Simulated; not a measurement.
## Bi in Ni(111), 2x2: scattering by a point defect

The cell holds 44 atoms: 43 Ni and 1 Bi. Its edges and angles: a = 4.984 Å, b = 4.984 Å, c = 22.427 Å, α = 86.8°, β = 93.2°, γ = 120.0°. It derives from Ni. Regions: lead, 24 atoms (24 Ni); scattering region, 20 atoms (19 Ni and 1 Bi). The structure is stacked along c, and the current runs across the ab planes.

* method: plane-wave DFT, PBE, PAW files, collinear spin; ballistic transport by layer matching (Landauer), zero bias; PAW set soft_1 (and 1 further level or step)
* program: unnamed code
* settings of one run: cutoff 420 eV, 5×5×1 k-mesh, Fermi-Dirac occupations, smearing width 0.1 eV, face Ni(111), defect Bi, site substitutional, lateral cell 2x2, PAW set soft 1, starting moments on Ni, summing to 43 μB
* cost: 1 run, 23 min in all on 4 threads of Arm Neoverse N1, shared host (the runs of this entry)
* notes: The run is spin-polarised, with a total moment of 25.46 μB a cell (absolute 28.89). Spin-orbit coupling is left out, which matters for Bi. One magnetic start was tried, and the two spins conduct in parallel without mixing. 1 further run is left out: refused by the program, or repeats without effect or without named leads.
* share of channels that pass, rigid: 0.637
* area resistance, rigid: 0.289 fΩ m²
* resistivity per at.% from the area resistance, times 3/4, rigid: 4.26 µΩ cm

The plane of defects adds 0.29 fΩ m². Scaled to one atomic per cent that is 5.7 µΩ cm as it stands and 4.3 with the factor 3/4 for isotropic scattering on a spherical Fermi surface; with the reflection in place of the resistance taken as linear in the density it would be 2.7. These are rough estimates of the dilute value, not bounds. One Bi in each 2x2 cell reflects 36 % of the lead's channels.

[Hosts, paths, dates, database ids (printed as entryN), source tags and the programs' standing remarks are cut or masked in the printed files.]
